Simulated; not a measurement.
## Au(100) / 5.5 Å vacuum / Ag(100): current against voltage

Wanted: I(V), the biased transmission and the potential profile of Au(100) / 5.5 Å vacuum / Ag(100).

Program: an electronic-structure code. Level of theory: plane-wave DFT, PBE, PAW files; density and current solved under bias between two reservoirs (Landauer), atoms on ideal sites; PAW set soft_1, in the first sound run; inputs show where later runs differ. Results are calculated unless marked as measured.

## (1) The structure

The cell holds 24 atoms: 12 Au and 12 Ag. Cell: a = 2.884 Å, b = 2.884 Å, c = 64.492 Å, α = 90.0°, β = 90.0°, γ = 90.0°. It derives from Au and Ag. Regions: left lead, 12 atoms (12 Au); right lead, 12 atoms (12 Ag). Vacuum lies along c.

## (2) The bias sweep

The density is solved on a 7×7 mesh with one point along the slab's normal, since vacuum closes the cell; the transmission takes a finer 14×14 mesh, because tunnelling weighs small parts of the zone. The current is taken at 300 K, and the energy step of 0.036 eV resolves that Fermi function; the density is filled with the wider smearing of 0.1 eV, which the coarser mesh needs. The outer part of each lead acts as a reservoir. Both signs of the bias are run because the two electrodes differ.

Input file input.yaml:

```yaml
crystal:
  lattice:
    - [2.8837582304, 0.0, 0.0]
    - [0.0, 2.8837582304, 0.0]
    - [0.0, 0.0, 64.4921808742]
  atoms:
    - { symbol: Au, position: [0.0, 0.0, 0.1085402898] }
    - { symbol: Au, position: [0.5, 0.5, 0.1401584638] }
    - { symbol: Au, position: [0.0, 0.0, 0.1717766379] }
    - { symbol: Au, position: [0.5, 0.5, 0.2033948119] }
    - { symbol: Au, position: [0.0, 0.0, 0.235012986] }
    - { symbol: Au, position: [0.5, 0.5, 0.26663116] }
    - { symbol: Au, position: [0.0, 0.0, 0.2982493341] }
    - { symbol: Au, position: [0.5, 0.5, 0.3298675081] }
    - { symbol: Au, position: [0.0, 0.0, 0.3614856822] }
    - { symbol: Au, position: [0.5, 0.5, 0.3931038563] }
    - { symbol: Au, position: [0.0, 0.0, 0.4247220303] }
    - { symbol: Au, position: [0.5, 0.5, 0.4563402044] }
    - { symbol: Ag, position: [0.5, 0.5, 0.5416218606] }
    - { symbol: Ag, position: [0.0, 0.0, 0.5734253015] }
    - { symbol: Ag, position: [0.5, 0.5, 0.6052287424] }
    - { symbol: Ag, position: [0.0, 0.0, 0.6370321832] }
    - { symbol: Ag, position: [0.5, 0.5, 0.6688356241] }
    - { symbol: Ag, position: [0.0, 0.0, 0.700639065] }
    - { symbol: Ag, position: [0.5, 0.5, 0.7324425059] }
    - { symbol: Ag, position: [0.0, 0.0, 0.7642459467] }
    - { symbol: Ag, position: [0.5, 0.5, 0.7960493876] }
    - { symbol: Ag, position: [0.0, 0.0, 0.8278528285] }
    - { symbol: Ag, position: [0.5, 0.5, 0.8596562694] }
    - { symbol: Ag, position: [0.0, 0.0, 0.8914597102] }
kpoints:
  mp_grid: { grid: [7, 7, 1] }
hamiltonian:
  xc: pbe
  pseudopotentials: { kind: paw, paw: { folder: soft_1 } }
scf:
  occupations: { method: fermi_dirac, width: 0.1 }
  max_iter: 80
output:
  current_voltage:
    leads: [[5, 7], [17, 19]]
    bias: [0.8, -0.8, 1.6, -1.6]
    kmesh: [14, 14]
    de: 0.036
    electrode_ends: [11, 12]
  write_potential: true
  write_density: true
  volumetric_format: npy
  elf: true
```

On the command line:

```bash
$ dft run input.yaml --threads 4 --pin off --max-ram 15360MiB --backend cpu --events-out ev --progress --plain --runs-dir out
```

Numbers of over 12 decimals in the logs are rounded to 6 here.

Output:

```text
Engine: dft, aarch64-unknown-linux-gnu
Pseudopotentials: kind: paw
Pseudopotential: Au, paw, valence charge 19, recommended cutoff 420 eV (normal), soft_1/Au.paw
Pseudopotential: Ag, paw, valence charge 19, recommended cutoff 420 eV (normal), soft_1/Ag.paw
Functional definition: PBE
  parameter kappa = 0.804
  parameter beta = 0.066725
  exchange = pbe_x(kappa = kappa, mu = beta*pi^2/3)
  correlation = pbe_c(beta = beta)
Crystal: 24 atoms, lattice volume = 536.321 Å³
Basis set: ecut = 420 eV, 10459 PW (Γ)
Bands: 274, of which v1, the nominal top of the filled ones, is band 228 counted from 1 (227 counted from 0)
Symmetry: 8 space group operations
Space group: P4mm (ITA 99), of the structure as read, at distance tolerance 8.1e-5 Å
k-points: 10 of 49
Non-local potential: Au, projectors of the file, l = 0: 3, l = 1: 2, l = 2: 2, l = 3: 1
Non-local potential: Ag, projectors of the file, l = 0: 3, l = 1: 2, l = 2: 2, l = 3: 1
PAW form: soft (Blöchl's): semilocal exchange-correlation on the pseudo side does not see the compensation charge
PAW one-centre angular grid: Au, 590 points (default); XC on 64 Gauss nodes
PAW one-centre angular grid: Ag, 590 points (default); XC on 64 Gauss nodes
Initial wavefunctions: pseudopotential atomic-orbital guess
Functional: x = pbe(κ = 0.804, μ = 0.219515), c = pbe(β = 0.066725)
SCF iter   1: F=—  HF=-248906.157910 eV  |F-HF|=—  |Δ(HF+E_count)|=         —  Δρ=5.94e-2  dr2=7.87e1  ethr=3.10e-3  ⟨swp⟩=5.6  Hψ=9539  notcnv=0  defer=130
preconditioner: auto → LDOS  [metal: Δε(μ)=0.101 eV  Ē_g=9.729 eV  σ=0.100 eV  W_gap=0.25  n_scr=178 (ndim 8)  ℏωp=26.1 eV  f_vac=0.222  D(μ)=5.74/eV (n_scr^D=28)  β→1.0]
SCF iter   2: F=—  HF=-248909.568824 eV  |F-HF|=—  |Δ(HF+E_count)|=    3.41e0  Δρ=7.85e-2  dr2=3.58e1  ethr=3.10e-3  ⟨swp⟩=3.0  Hψ=5724  notcnv=0  defer=289
SCF iter   3: F=—  HF=-248900.298343 eV  |F-HF|=—  |Δ(HF+E_count)|=    9.27e0  Δρ=8.63e-3  dr2=1.52e0  ethr=3.10e-3  ⟨swp⟩=2.1  Hψ=4954  notcnv=0  defer=302
SCF iter   4: F=—  HF=-248900.222989 eV  |F-HF|=—  |Δ(HF+E_count)|=   7.54e-2  Δρ=3.74e-3  dr2=7.20e-2  ethr=3.34e-4  ⟨swp⟩=2.0  Hψ=4253  notcnv=0  defer=302
SCF iter   5: F=—  HF=-248900.206483 eV  |F-HF|=—  |Δ(HF+E_count)|=   1.65e-2  Δρ=6.48e-4  dr2=4.31e-3  ethr=1.58e-5  ⟨swp⟩=2.0  Hψ=4247  notcnv=0  defer=302
SCF iter   6: F=—  HF=-248900.207003 eV  |F-HF|=—  |Δ(HF+E_count)|=   5.20e-4  Δρ=1.93e-4  dr2=7.42e-4  ethr=9.44e-7  ⟨swp⟩=2.1  Hψ=3794  notcnv=0  defer=302
SCF iter   7: F=—  HF=-248900.207106 eV  |F-HF|=—  |Δ(HF+E_count)|=   1.03e-4  Δρ=6.51e-5  dr2=1.40e-4  ethr=1.63e-7  ⟨swp⟩=2.0  Hψ=3235  notcnv=0  defer=302
SCF iter   8: F=—  HF=-248900.207117 eV  |F-HF|=—  |Δ(HF+E_count)|=   1.06e-5  Δρ=2.09e-5  dr2=1.64e-5  ethr=3.06e-8  ⟨swp⟩=2.0  Hψ=3482  notcnv=0  defer=302
SCF iter   9: F=—  HF=-248900.207103 eV  |F-HF|=—  |Δ(HF+E_count)|=   1.38e-5  Δρ=8.56e-6  dr2=1.11e-6  ethr=3.59e-9  ⟨swp⟩=2.0  Hψ=3176  notcnv=0  defer=302
SCF iter  10: F=—  HF=-248900.207103 eV  |F-HF|=—  |Δ(HF+E_count)|=   9.77e-8  Δρ=3.79e-6  dr2=5.37e-7  ethr=2.44e-10  ⟨swp⟩=2.3  Hψ=4123  notcnv=0  defer=302
SCF iter  11: F=-248900.207103 eV  HF=-248900.207103 eV  |F-HF|=3.99e-9  |Δ(HF+E_count)|=   1.52e-8  Δρ=7.43e-7  dr2=5.85e-9  ethr=2.19e-11  ⟨swp⟩=12.5  Hψ=12345  notcnv=0
SCF 1 converged in 11 iterations: F = -248900.207103 eV  dr2 = 5.85e-9
  greatest PAW one-centre occupation: 1.001 electrons in one spin orbital (limit 2), on the Ag atom at site 14 (counted from 0), in its partial waves of l = 0
bias +0 V, iteration  1: dr2 1.14e-1 eV, mean Fermi level 13.2974 eV
bias +0 V, iteration  2: dr2 7.45e-3 eV, mean Fermi level 13.2923 eV
bias +0 V, iteration  3: dr2 9.36e-4 eV, mean Fermi level 13.2951 eV
bias +0 V, iteration  4: dr2 1.43e-4 eV, mean Fermi level 13.2956 eV
bias +0 V, iteration  5: dr2 8.23e-6 eV, mean Fermi level 13.2959 eV
bias +0 V, iteration  6: dr2 5.28e-7 eV, mean Fermi level 13.2960 eV
bias +0 V, iteration  7: dr2 4.65e-8 eV, mean Fermi level 13.2961 eV
bias +0.8 V, iteration  1: dr2 8.97e1 eV, mean Fermi level 13.2970 eV
bias +0.8 V, iteration  2: dr2 2.21e1 eV, mean Fermi level 13.2923 eV
bias +0.8 V, iteration  3: dr2 2.34e-2 eV, mean Fermi level 13.2995 eV
bias +0.8 V, iteration  4: dr2 1.00e-2 eV, mean Fermi level 13.2982 eV
bias +0.8 V, iteration  5: dr2 5.33e-4 eV, mean Fermi level 13.2971 eV
bias +0.8 V, iteration  6: dr2 7.87e-5 eV, mean Fermi level 13.2975 eV
bias +0.8 V, iteration  7: dr2 1.93e-6 eV, mean Fermi level 13.2976 eV
bias +0.8 V, iteration  8: dr2 2.87e-7 eV, mean Fermi level 13.2975 eV
bias +0.8 V, iteration  9: dr2 3.21e-8 eV, mean Fermi level 13.2976 eV
bias -0.8 V, iteration  1: dr2 4.78e-4 eV, mean Fermi level 13.2934 eV
bias -0.8 V, iteration  2: dr2 3.60e-5 eV, mean Fermi level 13.2932 eV
bias -0.8 V, iteration  3: dr2 4.51e-6 eV, mean Fermi level 13.2934 eV
bias -0.8 V, iteration  4: dr2 1.63e-7 eV, mean Fermi level 13.2934 eV
bias -0.8 V, iteration  5: dr2 3.37e-8 eV, mean Fermi level 13.2934 eV
bias +1.6 V, iteration  1: dr2 1.85e-2 eV, mean Fermi level 13.2976 eV
bias +1.6 V, iteration  2: dr2 3.61e-3 eV, mean Fermi level 13.2973 eV
bias +1.6 V, iteration  3: dr2 9.25e-5 eV, mean Fermi level 13.2971 eV
bias +1.6 V, iteration  4: dr2 7.89e-6 eV, mean Fermi level 13.2974 eV
bias +1.6 V, iteration  5: dr2 1.02e-6 eV, mean Fermi level 13.2972 eV
bias +1.6 V, iteration  6: dr2 1.10e-7 eV, mean Fermi level 13.2972 eV
bias +1.6 V, iteration  7: dr2 1.39e-8 eV, mean Fermi level 13.2972 eV
bias -1.6 V, iteration  1: dr2 2.42e-2 eV, mean Fermi level 13.2899 eV
bias -1.6 V, iteration  2: dr2 4.55e-3 eV, mean Fermi level 13.2888 eV
bias -1.6 V, iteration  3: dr2 6.29e-5 eV, mean Fermi level 13.2886 eV
bias -1.6 V, iteration  4: dr2 1.50e-5 eV, mean Fermi level 13.2888 eV
bias -1.6 V, iteration  5: dr2 1.20e-6 eV, mean Fermi level 13.2887 eV
bias -1.6 V, iteration  6: dr2 1.28e-7 eV, mean Fermi level 13.2887 eV
bias -1.6 V, iteration  7: dr2 3.41e-8 eV, mean Fermi level 13.2887 eV
transmission: 130 of 1224 steps passed
transmission: 250 of 1224 steps passed
[...]
transmission: 1224 of 1224 steps passed
WARN: The output density's exchange-correlation potential varies sharply where the density is thin. Do not read a vacuum level from v_tot or v_xc, or from such a field of the output density. On a cell that repeats whose density bears no net charge and no dipole along the vacuum's axis use v_es (v_loc + v_h of the components); under efield.dipole_correction with no amplitude use v_es + v_field, which holds any externa [...]
SCF converged after 11 iterations
Free energy (F): -248900.207103 eV
Harris-Foulkes:  -248900.207103 eV  (|F-HF|=3.99e-9)
Internal energy: -248900.013446 eV  (E = F + TS)
E sigma→0 (E₀):  -248900.110275 eV
Entropy (-TS):   -0.193657 eV (-8.069 meV/atom)
Fermi energy:    13.281234 eV
--- Per-component energies (eV) ---
  E_band       = -7855.363905
  E_kinetic    = 12553.324927
  E_local      = -714638.355205  (includes V_loc(G=0)·N_el)
  E_nonlocal   = 1557.898185
  E_hartree    = 354492.235564
  E_xc         = -4492.637315
  E_vxc        = -5553.868861  (∫ρ·V_xc dr)
  E_paw        = -164246.115192  (= ΣΔE_a)
  E_vpaw       = -10758.869073  (= ΣTr[D̂ρ^β])
  E_aug_tail   = 0.024879  (compensation charges beyond the density's cutoff)
  E_ewald      = 265873.610710
  E_smearing   = -0.193657  (= −TS)
  E_closure    = -0.000000  (closes the sum)
  Σ components = -248900.207103   (vs F -248900.207103, Δ=0.00e0)
--- Band table (eV; the first three rows and the last of 10) ---
  k-point 0: bands = [... 224 lower, 11.2439, 11.3482, 11.3482, 11.5305, 11.5326, 11.5375, 11.5906, 11.5906, ... 42 higher]
  k-point 1: bands = [... 224 lower, 11.2730, 11.3378, 11.4229, 11.4261, 11.4868, 11.5428, 11.6255, 11.6315, ... 42 higher]
  k-point 2: bands = [... 224 lower, 11.3547, 11.4015, 11.5196, 11.5288, 11.7281, 11.8160, 12.6703, 12.7268, ... 42 higher]
  k-point 9: bands = [... 224 lower, 15.4557, 15.5716, 15.9660, 15.9872, 15.9925, 16.1657, 16.5212, 16.5800, ... 42 higher]
--- Current–voltage curve ---
  leads      : [5, 7] from 7.00 to 29.43 and [17, 19] from 34.93 to 57.49 Å, reservoirs outside 21.27 and 43.13
  electrodes : end at 29.43 and 34.93 Å
  density    : 293 bands, filled at a thermal energy of 1.000e-1 eV; current at 300 K
  bias (V)   current (A)   every other point   every other energy   edges, levels   drop (V)   electrons moved   misfit (meV)   iterations
        +0      0.0000e0            0.0000e0             0.0000e0        0.0000e0     +0.000            0.00e0          186.7   7
      +0.8     1.1773e-6           1.1850e-6            1.1773e-6      3.7151e-12     +0.783           1.27e-2          182.4   9
      -0.8    -1.1072e-6          -1.1111e-6           -1.1073e-6      7.7308e-12     -0.784          -1.27e-2          190.5   5
      +1.6     2.6367e-6           2.5438e-6            2.6367e-6      5.1842e-11     +1.558           2.46e-2          177.4   7
      -1.6    -2.1833e-6          -2.0118e-6           -2.1834e-6      4.5322e-11     -1.565          -2.46e-2          201.0   7
  At 0 V the conductance is 1.3930e-6 S, 1.6750e13 S/m².
```

Elapsed: 16 min, on 4 threads of Arm Neoverse V1, shared host; peak memory 4 GiB; 57 min of CPU time.

This step gave:

```
free energy                               : -248900.2071 eV
energy at zero smearing                   : -248900.1103 eV
Fermi energy                              : 13.28 eV
conductance at 0 V                        : 1.68e13 S/m²
conductance at 0 V per cell               : 0.01798 G₀
current at 0.8 V                          : 1.18e-6 A
voltage drop at 0.8 V                     : 0.7831 V
current at -0.8 V                         : -1.11e-6 A
voltage drop at -0.8 V                    : -0.7845 V
current at 1.6 V                          : 2.64e-6 A
voltage drop at 1.6 V                     : 1.558 V
current at -1.6 V                         : -2.18e-6 A
voltage drop at -1.6 V                    : -1.565 V
cell area                                 : 8.316 Å²
I/V at the lowest positive bias, per cell : 0.01899 G₀
```

Cell area 8.316 Å². Current through one cell, I against bias:

```csv
bias (V),"current through one cell, I (μA)"
-1.60,-2.18
-0.80,-1.11
0.00,0
0.80,1.18
1.60,2.64
```

Curves for up to five of the biases; the window between the two Fermi levels is ±V/2. Table of transmission per spin, zone mean by energy, zero at the mean Fermi level; read off at these points:

```csv
energy (eV),0 V,0.8 V,-0.8 V,1.6 V,-1.6 V
-1.0,-,-,-,0.0115,0.00744
-0.8,-,-,-,0.0123,0.00876
-0.6,-,0.0118,0.0107,0.0131,0.0102
-0.4,-,0.0136,0.0125,0.0145,0.0119
-0.2,0.0152,0.0157,0.0148,0.0165,0.0142
0.0,0.0180,0.0184,0.0174,0.0193,0.0168
0.2,0.0211,0.0219,0.0208,0.0226,0.0194
0.4,-,0.0262,0.0250,0.0268,0.0232
0.6,-,0.0314,0.0285,0.0331,0.0279
0.8,-,-,-,0.0389,0.0284
1.0,-,-,-,0.0379,0.0348
```

Open channels of the leads at 0 V, zone mean against energy, zero at the Fermi level:

```csv
energy (eV),channels left,channels right
-0.288,0.883,0.923
-0.252,0.862,0.923
-0.216,0.862,0.923
-0.180,0.883,0.923
-0.144,0.903,0.883
-0.108,0.903,0.883
-0.072,0.903,0.883
-0.036,0.903,0.883
0.000,0.944,0.923
0.036,0.944,0.923
0.072,0.944,0.923
0.108,0.944,0.923
0.144,0.944,0.923
0.180,0.944,0.883
0.216,0.944,0.923
0.252,0.944,0.923
0.288,0.985,0.923
```

The Hartree potential energy less that at 0 V, planar mean by z:

```csv
z (Å),0.8 V (eV),-0.8 V (eV),1.6 V (eV),-1.6 V (eV)
5,0.355,-0.360,0.708,-0.725
10,0.401,-0.401,0.799,-0.803
15,0.399,-0.401,0.794,-0.804
20,0.394,-0.393,0.784,-0.787
25,0.395,-0.395,0.785,-0.787
30,0.389,-0.388,0.773,-0.762
35,-0.390,0.390,-0.772,0.776
40,-0.391,0.391,-0.774,0.779
45,-0.389,0.391,-0.778,0.778
50,-0.397,0.396,-0.795,0.789
55,-0.399,0.398,-0.799,0.793
60,-0.328,0.328,-0.664,0.654
```

ELF in the ca plane at fractional y = 0.000, with atoms of Au and Ag within 0.2 Å of it. It is the smooth field of the valence electrons, not physical close to the nuclei.

Ten even steps from '0' (0.00) to '9' (0.80), each cell a mean:
```
42111246786422111100000000111222246875222122
32212234665322221110000000111222235553222222
22222223343222222210000000112222222322222222
22222222222222222210000001112222222222222222
22222222332222222210000001112222222222222222
22222224554322222110000000111222223442222222
42111235676422111100000000111222246764222222
42111246897531111000000000111222257985222122
```
Columns run along c (16.0 Å, from fractional 0.37 to 0.62 of the cell), rows up along a (2.9 Å). Atoms in or near the plane, at fractional coordinates: Au at (0.42, 0.00), Ag at (0.57, 0.00).

Electrostatic potential energy in the ca plane at fractional y = 0.000, with atoms of Au and Ag within 0.2 Å of it. With pseudopotentials it is smooth inside the atoms' cores, unlike the true potential.

Ten even steps from '0' (-27 eV) to '9' (18 eV), each cell a mean:
```
58999960000489999999999999999999833533799998
79999974102789999999999999999999863235899999
89999987667899999999999999999999987678999999
99989999888999999999999999999999998889999899
99989998878999999999999999999999998888999999
89999986324899999999999999999999975447899999
68999961000589999999999999999999842334899998
58999850000389999999999999999999834753799998
```
Columns run along c (16.0 Å, from fractional 0.37 to 0.62 of the cell; values clipped at the 3rd and 97th percentile), rows up along a (2.9 Å). Atoms in or near the plane, at fractional coordinates: Au at (0.42, 0.00), Ag at (0.57, 0.00).

Valence density in the ca plane at fractional y = 0.000, with atoms of Au and Ag within 0.2 Å of it. It is the smooth field of the valence electrons, not physical close to the nuclei.

Ten steps, logarithmic in the rise over the least value, from '0' (0 e/Å³) to '9' (20 e/Å³), each cell a mean:
```
31101136887421000000000000000001258986210011
21111124665311110000000000000011135663111111
11111112332111111000000000001111112332111111
11111111121111111000000000001111111111111111
11111112222111111000000000001111111221111111
21111123554211110000000000000111124542111111
31111136786311100000000000000001147875210011
41101147897521000000000000000001258996210011
```
Columns run along c (16.0 Å, from fractional 0.37 to 0.62 of the cell), rows up along a (2.9 Å). Atoms in or near the plane, at fractional coordinates: Au at (0.42, 0.00), Ag at (0.57, 0.00).

The biased cycles converged, and the potential of a lead differs from one period to the next by at most 201 meV, more than the few hundredths of an eV wanted.

By hand: at 1.6 V the transmission averages 0.0213 per spin between −V/2 and V/2, so I ≈ G0 T V = 7.748×10⁻⁵ S × 0.0213 × 1.6 V = 2.6e-6 A, against 2.6e-6 A from the program's sum.

## (3) Differences of the sweep

This step: plane-wave DFT, PBE, PAW files; density and current solved under bias between two reservoirs (Landauer), differences of the sweep; PAW set soft_1.

dI/dV by differences against bias:

```csv
bias (V),dI/dV by differences (G0 a cell)
-1.200,0.0174
-0.400,0.0179
0.400,0.0190
1.200,0.0235
```

Rectification, by row:

```csv
|V| (V),I(+V) / |I(-V)|
0.8,1.063
1.6,1.208
```

(Continued in part 2 of 2.)

[Logs are printed without paths, hosts, clocks, repeated set-up lines and the standing remarks that a program may print on its own settings, such as how far it seeks lower states.]

[Hosts, paths, dates, database ids (printed as entryN), source tags and the programs' standing remarks are cut or masked in the printed files.]
